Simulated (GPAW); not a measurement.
An input for GPAW 26.7.0 (Mg3CdS4 (ordered alloy, started on the rocksalt lattice) (Pm-3m)):

The structure was built from a prototype and need not be the compound's stable phase.

```python
import json
import numpy as np
from gpaw.mpi import world
from ase import Atoms
from gpaw import GPAW, PW, FermiDirac

atoms = Atoms(['Mg', 'S', 'Mg', 'S', 'Mg', 'S', 'Cd', 'S'],
    cell=[[5.3060822490, 0.0000000000, 0.0000000000],
      [0.0000000000, 5.3060822490, 0.0000000000],
      [0.0000000000, 0.0000000000, 5.3060822490]],
    scaled_positions=[[0.5000000000, 0.0000000000, 0.0000000000],
      [0.0000000000, 0.5000000000, 0.5000000000],
      [0.0000000000, 0.5000000000, 0.0000000000],
      [0.5000000000, 0.0000000000, 0.5000000000],
      [0.0000000000, 0.0000000000, 0.5000000000],
      [0.5000000000, 0.5000000000, 0.0000000000],
      [0.5000000000, 0.5000000000, 0.5000000000],
      [0.0000000000, 0.0000000000, 0.0000000000]],
    pbc=(True, True, True))
calc = GPAW(mode=PW(450),
    xc='PBE',
    kpts={'size': (4, 4, 4), 'gamma': True},
    occupations=FermiDirac(0.001),
    nbands=-10,
    convergence={'density': 1e-6, 'bands': -3},
    maxiter=100,
    txt='gs.txt')
atoms.calc = calc
res = {'energy': atoms.get_potential_energy()}
kpts = calc.get_ibz_k_points()
res['kpts'] = kpts
res['eigenvalues'] = [calc.get_eigenvalues(kpt=k) for k in range(len(kpts))]
res['n_electrons'] = calc.get_number_of_electrons()
calc.write('gs.gpw')

if world.rank == 0:
    with open('result.json', 'w') as f:
        json.dump(res, f, default=lambda x: x.tolist())
```

```sh
mpirun -n 4 gpaw python run.py
```

Q: Estimate wall time and host memory on 4 MPI ranks of Arm Neoverse V1, shared host.

It took 62 s; on shared hardware allow 31 s to 2.1 min. Peak host memory was 0.72 GiB.

[Paths, hosts, dates, memory and timing lines, banners, echoed tables and standing remarks are left out of the program output.]

[Logs are printed without paths, hosts, clocks, repeated set-up lines and the standing remarks that a program may print on its own settings, such as how far it seeks lower states.]

[Runs of the session that timed out or met a known fault of the program may be left out.]

[Hosts, paths, dates, database ids (printed as entryN), source tags and the programs' standing remarks are cut or masked in the printed files.]
